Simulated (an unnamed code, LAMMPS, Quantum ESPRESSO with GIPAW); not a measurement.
# Melt-quench, DFT and GIPAW on a model aluminosilicate glass, part 2 of 3

LAMMPS, the unnamed code and Quantum ESPRESSO with GIPAW; PBE.

So far: Making the glass; Relaxation by DFT.

**3. Electric field gradients**

Quadrupolar couplings follow from the ground-state density, with its shape near the nuclei restored by PAW, so they come from a single point.

This step: DFT, PBE, plane waves, PAW, scalar-relativistic, field gradients; PAW set soft_1, on the relaxed atoms.

Input file input.yaml:

```yaml
crystal:
  lattice:
    - [8.22119755, -0.25209525, -0.28779487]
    - [-0.25209525, 8.58757218, -0.14048499]
    - [-0.28779487, -0.14048499, 8.86093109]
  atoms:
    - { symbol: Si, position: [0.36949806, 0.55396762, 0.36321755] }
    - { symbol: Si, position: [0.02368599, 0.22091416, 0.90164031] }
[... 35 atom lines left out ...]
    - { symbol: O, position: [0.48005672, 0.84754673, 0.09211602] }
    - { symbol: O, position: [0.76094697, 0.33396659, 0.23268361] }
    - { symbol: O, position: [0.90426316, 0.75986909, 0.29504288] }
    - { symbol: O, position: [0.41652675, 0.1685295, 0.03409239] }
    - { symbol: O, position: [0.43381313, 0.52623789, 0.98393797] }
    - { symbol: O, position: [0.17478626, 0.31469116, 0.82422935] }
  symmetry: { detect: false }
kpoints:
  mp_grid: { grid: [2, 2, 2] }
scf:
  occupations: { method: fixed }
hamiltonian:
  xc: pbe
  pseudopotentials: { kind: paw, frozen_core: stored, paw: { folder: soft_1 } }
output:
  forces: true
  stress: true
  efg: { quadrupole_moments_barn: { Al: 0.1466, Sr: 0.305, O: -0.02558 } }
  write_density: true
  write_potential: true
  elf: true
  volumetric_format: npy
```

Command:

```
$ dft run input.yaml --threads 4 --pin off --max-ram 14336MiB --backend cpu --events-out ev --progress --plain --runs-dir out
```

Output:

```text
[... set-up, SCF cycles and energies left out ...]
--- PAW observables at the nuclei: V_zz in 10²¹ V/m², potentials from the cell's mean, atoms counted from 1 ---
  atom   1  Si V_zz =    +0.830371   η = 0.4941   by run symmetry: not_imposed
            electrostatic potential = -1357.860345 V   contact ρ = none
  atom   2  Si V_zz =    +1.537490   η = 0.2371   by run symmetry: not_imposed
            electrostatic potential = -1357.182958 V   contact ρ = none
  atom   3  Si V_zz =    -3.175199   η = 0.3671   by run symmetry: not_imposed
            electrostatic potential = -1357.289388 V   contact ρ = none
  atom   4  Al V_zz =    -1.984346   η = 0.2272   by run symmetry: not_imposed   C_q = -7.0341 MHz
            electrostatic potential = -1228.415277 V   contact ρ = none
  atom   5  Al V_zz =    +1.650228   η = 0.9285   by run symmetry: not_imposed   C_q = +5.8497 MHz
            electrostatic potential = -1229.290459 V   contact ρ = none
  atom   6  Al V_zz =    -1.630208   η = 0.8944   by run symmetry: not_imposed   C_q = -5.7787 MHz
            electrostatic potential = -1228.342138 V   contact ρ = none
  atom   7  Al V_zz =    +0.796517   η = 0.7520   by run symmetry: not_imposed   C_q = +2.8235 MHz
            electrostatic potential = -1228.916551 V   contact ρ = none
  atom   8  Al V_zz =    -2.312427   η = 0.1164   by run symmetry: not_imposed   C_q = -8.1970 MHz
            electrostatic potential = -1228.145170 V   contact ρ = none
  atom   9  Al V_zz =    -1.432677   η = 0.4117   by run symmetry: not_imposed   C_q = -5.0785 MHz
            electrostatic potential = -1228.602399 V   contact ρ = none
  atom  10  Al V_zz =    -3.181542   η = 0.5913   by run symmetry: not_imposed   C_q = -11.2778 MHz
            electrostatic potential = -1228.781062 V   contact ρ = none
  atom  11  Al V_zz =    -0.841104   η = 0.4644   by run symmetry: not_imposed   C_q = -2.9815 MHz
            electrostatic potential = -1229.069404 V   contact ρ = none
  atom  12  Sr V_zz =    +4.537942   η = 0.8038   by run symmetry: not_imposed   C_q = +33.4667 MHz
            electrostatic potential = -5507.733954 V   contact ρ = none
  atom  13  Sr V_zz =   -15.197340   η = 0.2352   by run symmetry: not_imposed   C_q = -112.0784 MHz
            electrostatic potential = -5508.349707 V   contact ρ = none
  atom  14  Sr V_zz =    -9.389787   η = 0.8239   by run symmetry: not_imposed   C_q = -69.2484 MHz
            electrostatic potential = -5507.905270 V   contact ρ = none
  atom  15  Sr V_zz =    -9.499891   η = 0.8834   by run symmetry: not_imposed   C_q = -70.0604 MHz
            electrostatic potential = -5507.636122 V   contact ρ = none
  atom  16  Sr V_zz =    -7.228770   η = 0.9047   by run symmetry: not_imposed   C_q = -53.3112 MHz
            electrostatic potential = -5508.098699 V   contact ρ = none
  atom  17  Sr V_zz =    +6.849172   η = 0.9341   by run symmetry: not_imposed   C_q = +50.5117 MHz
            electrostatic potential = -5508.034491 V   contact ρ = none
  atom  18  Sr V_zz =    +9.880154   η = 0.2601   by run symmetry: not_imposed   C_q = +72.8648 MHz
            electrostatic potential = -5507.079998 V   contact ρ = none
  atom  19  O  V_zz =    +6.221837   η = 0.4434   by run symmetry: not_imposed   C_q = -3.8483 MHz
            electrostatic potential = -621.667270 V   contact ρ = none
  atom  20  O  V_zz =    -2.482270   η = 0.3551   by run symmetry: not_imposed   C_q = +1.5353 MHz
            electrostatic potential = -623.117618 V   contact ρ = none
  atom  21  O  V_zz =    +1.999314   η = 0.6696   by run symmetry: not_imposed   C_q = -1.2366 MHz
            electrostatic potential = -622.974197 V   contact ρ = none
  atom  22  O  V_zz =    +8.885402   η = 0.3123   by run symmetry: not_imposed   C_q = -5.4958 MHz
            electrostatic potential = -621.392651 V   contact ρ = none
  atom  23  O  V_zz =    +3.868943   η = 0.8025   by run symmetry: not_imposed   C_q = -2.3930 MHz
            electrostatic potential = -622.235995 V   contact ρ = none
  atom  24  O  V_zz =    +6.603832   η = 0.4105   by run symmetry: not_imposed   C_q = -4.0846 MHz
            electrostatic potential = -621.917996 V   contact ρ = none
  atom  25  O  V_zz =    +4.976121   η = 0.2636   by run symmetry: not_imposed   C_q = -3.0778 MHz
[...]
atom  26  O  V_zz =    +5.614530   η = 0.2694   by run symmetry: not_imposed   C_q = -3.4727 MHz
[...]
atom  27  O  V_zz =    +3.906783   η = 0.7339   by run symmetry: not_imposed   C_q = -2.4164 MHz
[...]
atom  28  O  V_zz =    -3.217131   η = 0.3076   by run symmetry: not_imposed   C_q = +1.9899 MHz
[...]
atom  29  O  V_zz =    +4.359227   η = 0.5100   by run symmetry: not_imposed   C_q = -2.6963 MHz
[...]
atom  30  O  V_zz =    +6.201250   η = 0.3611   by run symmetry: not_imposed   C_q = -3.8356 MHz
[...]
atom  31  O  V_zz =    +3.898366   η = 0.2969   by run symmetry: not_imposed   C_q = -2.4112 MHz
[...]
atom  32  O  V_zz =    +3.015979   η = 0.8962   by run symmetry: not_imposed   C_q = -1.8654 MHz
[...]
atom  33  O  V_zz =    +5.403972   η = 0.5371   by run symmetry: not_imposed   C_q = -3.3425 MHz
[...]
atom  34  O  V_zz =    +4.353905   η = 0.4688   by run symmetry: not_imposed   C_q = -2.6930 MHz
[...]
atom  35  O  V_zz =    +6.847161   η = 0.4753   by run symmetry: not_imposed   C_q = -4.2351 MHz
[...]
atom  36  O  V_zz =    +7.351711   η = 0.4480   by run symmetry: not_imposed   C_q = -4.5472 MHz
            electrostatic potential = -621.517590 V   contact ρ = none
  atom  37  O  V_zz =    +3.773230   η = 0.5960   by run symmetry: not_imposed   C_q = -2.3338 MHz
            electrostatic potential = -622.011232 V   contact ρ = none
  atom  38  O  V_zz =    -3.729576   η = 0.8629   by run symmetry: not_imposed   C_q = +2.3068 MHz
            electrostatic potential = -622.294852 V   contact ρ = none
  atom  39  O  V_zz =    +5.548774   η = 0.8409   by run symmetry: not_imposed   C_q = -3.4320 MHz
            electrostatic potential = -621.102971 V   contact ρ = none
  atom  40  O  V_zz =    +3.493279   η = 0.2434   by run symmetry: not_imposed   C_q = -2.1607 MHz
            electrostatic potential = -622.544203 V   contact ρ = none
  atom  41  O  V_zz =    +5.215237   η = 0.2607   by run symmetry: not_imposed   C_q = -3.2257 MHz
            electrostatic potential = -622.219900 V   contact ρ = none
  atom  42  O  V_zz =    +4.358803   η = 0.3180   by run symmetry: not_imposed   C_q = -2.6960 MHz
            electrostatic potential = -622.042505 V   contact ρ = none
  atom  43  O  V_zz =    +5.844601   η = 0.9347   by run symmetry: not_imposed   C_q = -3.6150 MHz
            electrostatic potential = -621.537406 V   contact ρ = none
--- Band table (eV; the first three rows and the last of 8) ---
[...]
```

Run time: 30 s. Hardware: 4 threads of Arm Neoverse V2, shared host; peak memory 2.4 GiB.

The largest coupling is 112.1 MHz, on Sr13 (Sr[6]).

ELF in the ac plane at fractional y = 0.247, with atoms of Si and Al and Sr and O within 0.2 Å of it. It is the smooth field of the valence electrons, not physical close to the nuclei.

Ten even steps from '0' (0.01) to '9' (0.84), each cell a mean:
```
75321114788520000122225
22355421233110001578752
23788751012332003899995
25899972136775214985797
25899961269998414986896
13789730279998513899973
02465200159997401467641
00110244215863111111110
00004999831211367631000
00039967971002799973000
21039834982015898995100
65217978961026987994014
99723899720015899972038
99961354100102588630169
56982000011100022100279
78983000222100002221379
99751001222100047764258
65310000111100278887324
22100000000000378887322
77530000011000257775226
99862002455410024532269
88972014788741001111379
88961026899862000000269
99730026999852000000148
```
Columns run along a (8.2 Å), rows up along c (8.9 Å). Atoms in or near the plane, at fractional coordinates: Si at (0.93, 0.22), Al at (0.60, 0.35), Sr at (0.28, 0.55), O at (0.03, 0.38), O at (0.84, 0.83).

Electrostatic potential energy in the ac plane at fractional y = 0.247, with atoms of Si and Al and Sr and O within 0.2 Å of it. With pseudopotentials it is smooth inside the atoms' cores, unlike the true potential.

Ten even steps from '0' (-34 eV) to '9' (11 eV), each cell a mean:
```
11478987667899999999974
22268876556899999998861
32267886557899999952341
12444787778899999710043
66754798887579888610167
88988999996358876754688
99999988998678765789999
99998777789998766789999
99987422578999888899999
99875000168999975799999
99874000058999820389999
99985000168999710289999
87887423678888743699999
21598777888865567999996
00399989998757856899983
01699999998669966898874
47999999998757757887423
37999999999865568775121
27999999999987888773142
48999999999999999885111
35899999999999999987544
01699999999999999998874
01699999866999999999984
45789998766899999999987
```
Columns run along a (8.2 Å; values clipped at the 3rd and 97th percentile), rows up along c (8.9 Å). Atoms in or near the plane, at fractional coordinates: Si at (0.93, 0.22), Al at (0.60, 0.35), Sr at (0.28, 0.55), O at (0.03, 0.38), O at (0.84, 0.83).

**4. The SCF step for GIPAW**

The magnetic response is built on the occupied wave functions of its own program, converged tightly since errors pass straight into the currents. One k-point at (¼, ¼, ¼) stands for the zone, which converges faster than Γ at the same cost.

A patched development version of Quantum ESPRESSO. The PAW files were made with ld1.x from the pslibrary 1.0.0 recipes, with GIPAW reconstruction switched on.

Input file scf.in:

```
&control
  calculation = 'scf'
  prefix = 'x'
  outdir = './tmp/'
  pseudo_dir = './'
/
&system
  ibrav = 0
  nat = 43
  ntyp = 4
  ecutwfc = 50
  ecutrho = 330
  nbnd = 128
  nosym = .true.
/
&electrons
  conv_thr = 1.0d-09
  mixing_beta = 0.7
  electron_maxstep = 100
/
ATOMIC_SPECIES
  Si 28.085 Si.pbe-n-kjpaw_psl.1.0.0-gipaw.UPF
  Al 26.982 Al.pbe-n-kjpaw_psl.1.0.0-gipaw.UPF
  Sr 87.620 Sr.pbe-spn-kjpaw_psl.1.0.0-gipaw.UPF
  O 15.999 O.pbe-n-kjpaw_psl.1.0.0-gipaw.UPF
CELL_PARAMETERS angstrom
  8.22119755 -0.25209525 -0.28779487
  -0.25209525 8.58757218 -0.14048499
  -0.28779487 -0.14048499 8.86093109
ATOMIC_POSITIONS crystal
  Si 0.36949806 0.55396762 0.36321755
  Si 0.02368599 0.22091416 0.90164031
  Si 0.92699149 0.22621580 0.22315254
  Al 0.37717974 0.32925092 0.92231526
  Al 0.14133672 0.89530807 0.77702107
  Al 0.59754909 0.26179348 0.34635099
  Al 0.69862577 0.34550900 0.71288594
  Al 0.96396939 0.87952683 0.13724462
  Al 0.37617470 0.01555843 0.15798321
  Al 0.32598054 0.69133312 0.04916026
  Al 0.82586231 0.73891679 0.77794238
  Sr 0.70594998 0.90997936 0.45725203
  Sr 0.17356643 0.82746183 0.42821891
  Sr 0.28479089 0.22748323 0.55289538
  Sr 0.69009022 0.60477262 0.13880942
  Sr 0.64800202 0.02801540 0.92780373
  Sr 0.44295228 0.65199844 0.71541550
  Sr 0.93755501 0.50285295 0.48987184
  O 0.43266444 0.38101358 0.33199243
  O 0.27633010 0.97040311 0.64988954
  O 0.66074367 0.85082312 0.72086206
  O 0.02840149 0.28709511 0.07953984
  O 0.52785495 0.67406353 0.41043073
  O 0.25749473 0.62130660 0.22240746
  O 0.85694107 0.77328003 0.97918588
  O 0.84750275 0.04853116 0.17616613
  O 0.48936765 0.07546249 0.33409264
  O 0.98222287 0.78871973 0.65503084
  O 0.22449872 0.74648636 0.88304560
  O 0.17361877 0.94166157 0.18167403
  O 0.70464239 0.27742620 0.52504096
  O 0.49857319 0.31170225 0.76408938
  O 0.03182192 0.24710952 0.38333703
  O 0.24769733 0.54723288 0.50550344
  O 0.04301358 0.03353764 0.88862980
  O 0.83930084 0.24667576 0.82773303
  O 0.75985591 0.54432434 0.72171201
  O 0.48005672 0.84754673 0.09211602
  O 0.76094697 0.33396659 0.23268361
  O 0.90426316 0.75986909 0.29504288
  O 0.41652675 0.16852950 0.03409239
  O 0.43381313 0.52623789 0.98393797
  O 0.17478626 0.31469116 0.82422935
K_POINTS crystal
  1
  0.25 0.25 0.25 1
```

Command:

```
$ mpirun -np 4 pw.x -in scf.in > scf.out
```

Output:

```text
bravais-lattice index     =            0
     lattice parameter (alat)  =      15.5526  a.u.
     unit-cell volume          =    4211.8098 (a.u.)^3
     number of atoms/cell      =           43
     number of atomic types    =            4
     number of electrons       =       256.00
     number of Kohn-Sham states=          128
     kinetic-energy cutoff     =      50.0000  Ry
     charge density cutoff     =     330.0000  Ry
     scf convergence threshold =      1.0E-09
     mixing beta               =       0.7000
     number of iterations used =            8  plain     mixing
     Exchange-correlation= SLA-PW-PBX-PBC
                           (   1   4   3   4   0   0   0)
[...]
Si                4.00    28.08500     Si( 1.00)
     Al                3.00    26.98200     Al( 1.00)
     Sr               10.00    87.62000     Sr( 1.00)
     O                 6.00    15.99900     O ( 1.00)

     No symmetry found
[...]
number of k points=     1
[...]
Dense  grid:   426305 G-vectors     FFT dimensions: (  90,  96, 100)

     Smooth grid:   201085 G-vectors     FFT dimensions: (  72,  75,  75)

     Check: negative core charge=   -0.000003

     Initial potential from superposition of free atoms

     starting charge     255.9268, renormalised to     256.0000
     Starting wfcs are  200 randomized atomic wfcs

     Self-consistent Calculation

     iteration #  1     ecut=    50.00 Ry     beta= 0.70
     Davidson diagonalization with overlap
     ethr =  1.00E-02,  avg # of iterations =  1.0

     total energy              =   -3315.51156767 Ry
     estimated scf accuracy    <      14.97734929 Ry

     iteration #  2     ecut=    50.00 Ry     beta= 0.70
     Davidson diagonalization with overlap
     ethr =  5.85E-03,  avg # of iterations =  6.0

     total energy              =   -3322.88272693 Ry
     estimated scf accuracy    <      14.43986458 Ry

     iteration #  3     ecut=    50.00 Ry     beta= 0.70
     Davidson diagonalization with overlap
     ethr =  5.64E-03,  avg # of iterations =  2.0

     total energy              =   -3321.87937915 Ry
     estimated scf accuracy    <       3.27723074 Ry

     iteration #  4     ecut=    50.00 Ry     beta= 0.70
     Davidson diagonalization with overlap
     ethr =  1.28E-03,  avg # of iterations =  7.0

     total energy              =   -3326.02999137 Ry
     estimated scf accuracy    <       4.00730785 Ry

     iteration #  5     ecut=    50.00 Ry     beta= 0.70
     Davidson diagonalization with overlap
     ethr =  1.28E-03,  avg # of iterations =  1.0

     total energy              =   -3324.81469573 Ry
     estimated scf accuracy    <       3.44565055 Ry

     iteration #  6     ecut=    50.00 Ry     beta= 0.70
     Davidson diagonalization with overlap
     ethr =  1.28E-03,  avg # of iterations =  2.0

     total energy              =   -3324.28269862 Ry
     estimated scf accuracy    <       1.10492028 Ry

[...]
total energy              =   -3325.15473369 Ry
[...]
iteration # 34     ecut=    50.00 Ry     beta= 0.70
     Davidson diagonalization with overlap
     ethr =  1.16E-12,  avg # of iterations =  9.0

     total energy              =   -3325.15473369 Ry
     estimated scf accuracy    <          6.1E-09 Ry

     iteration # 35     ecut=    50.00 Ry     beta= 0.70
     Davidson diagonalization with overlap
     ethr =  1.16E-12,  avg # of iterations =  1.0

     total energy              =   -3325.15473369 Ry
     estimated scf accuracy    <          5.2E-09 Ry

     iteration # 36     ecut=    50.00 Ry     beta= 0.70
     Davidson diagonalization with overlap
     ethr =  1.16E-12,  avg # of iterations =  4.0

     End of self-consistent calculation
     [one-electron energies left out]

!    total energy              =   -3325.15473369 Ry
     total all-electron energy =    -53907.521410 Ry
     estimated scf accuracy    <          5.1E-11 Ry

     The total energy is the sum of the following terms:
     one-electron contribution =    -452.70662667 Ry
     hartree contribution      =     375.43575445 Ry
     xc contribution           =    -358.81619335 Ry
     ewald contribution        =    -923.84749466 Ry
     one-center paw contrib.   =   -1965.22017346 Ry

     convergence has been achieved in  36 iterations
[...]
JOB DONE.
```

(Continued in part 3 of 3.)

[Banner, clock, file and message-heading lines were taken out of the pw.x and gipaw.x logs.]

[Logs are printed without paths, hosts, clocks, repeated set-up lines and the standing remarks that a program may print on its own settings, such as how far it seeks lower states.]

[Hosts, paths, dates, database ids (printed as entryN), source tags and the programs' standing remarks are cut or masked in the printed files.]

[Where a shifted k mesh is named, it is that of the shielding runs; field gradients and relaxations by the unnamed code can have run on the unshifted mesh.]

[This study's Quantum ESPRESSO runs used a patched development version (8.0dev).]
